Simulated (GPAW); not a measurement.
# Na chain with one Cu atom in line: current against bias, fitted and tested on a withheld row

System: Na chain with one Cu atom in line, 14 Na and 1 Cu in the cell. Cell as run: a = 9.000, b = 9.000, c = 48.325 Å, angles 90.0, 90.0, 90.0°, 15 atoms. From the study “Ballistic transport through a Na chain with one Cu atom in line, from relaxation to T(E)”.

Method: GPAW LCAO, PAW setups; relaxation of the junction within the symmetry of its start, lead ends held; GPAW LCAO, PAW setups; Landauer transmission from Green's functions with principal layers (ASE), zero bias (GPAW 26.7.0). Settings shared by all rows: DZP basis, PBE, grid spacing 0.2 Å, smearing width 0.1 eV, energies (-2, 2, 0.025) eV, broadening 0.0001 eV, 1×1×2 SCF mesh, 9 k-points along the leads, period 13.2 Å, temperature 300 K. The leads kept an estimated spacing and the cell its length, so the junction may be under some tension or compression. The geometry comes from the orbital basis, which tends to overbind, and kept the symmetry of the start, so a structure of lower symmetry may lie lower. The run had no spin polarisation, so a magnetic state, which chains and small molecules with open shells often have, wasn't tested. The currents use the zero-bias T(E) throughout, which holds only while the bias is small against the distance to the nearest feature.

Current through one cell, from the zero-bias transmission. not self-consistent under bias; the bias window is split evenly.

Results; the value marked ? is withheld:

```tsv
bias (V)	current (μA)
0.1	4.39
0.2	8.75
0.5	?
1	40.45
1.5	56.98
2	70.72
```

Q: Choose a law, fit it, and give the withheld current (bias = 0.5 V).

**Law.** With a transmission fixed at zero bias and a window split evenly, the current is odd in the bias: the first term is the conductance and the next ones follow the change of the transmission across the window. In symbols, I = c1 V + c3 V³ + c5 V⁵, with current in μA.

**Fit.** Least squares on 5 rows gives c1 = 43.0607, c3 = -2.7128 and c5 = 0.19716.

```tsv
bias (V)	computed	fit	computed − fit
0.1	4.39	4.303	0.087
0.2	8.75	8.591	0.159
1	40.45	40.545	-0.095
1.5	56.98	56.933	0.047
2	70.72	70.728	-0.008
```

In this fit the linear term is a conductance of 0.556 G₀ (G₀ = 77.48 μS).

**Prediction.** At bias = 0.5 V the law predicts 21.197 μA. The computed value is 21.40 μA, 0.203 above the prediction (1.0 % of it). The row lies between fitted rows, so this is an interpolation. The miss is 2.2 times the rms residual of the fit, 0.094.

Measured cost: 1.7 min on 1 thread of Arm Neoverse V1, shared host (GPAW, transmission, PBE, LCAO, Na14Cu, 15 atoms, k-mesh 1×1×2, basis dzp, transverse mesh 1×1).

[Logs are printed without paths, hosts, clocks, repeated set-up lines and the standing remarks that a program may print on its own settings, such as how far it seeks lower states.]

[Hosts, paths, dates, database ids (printed as entryN), source tags and the programs' standing remarks are cut or masked in the printed files.]
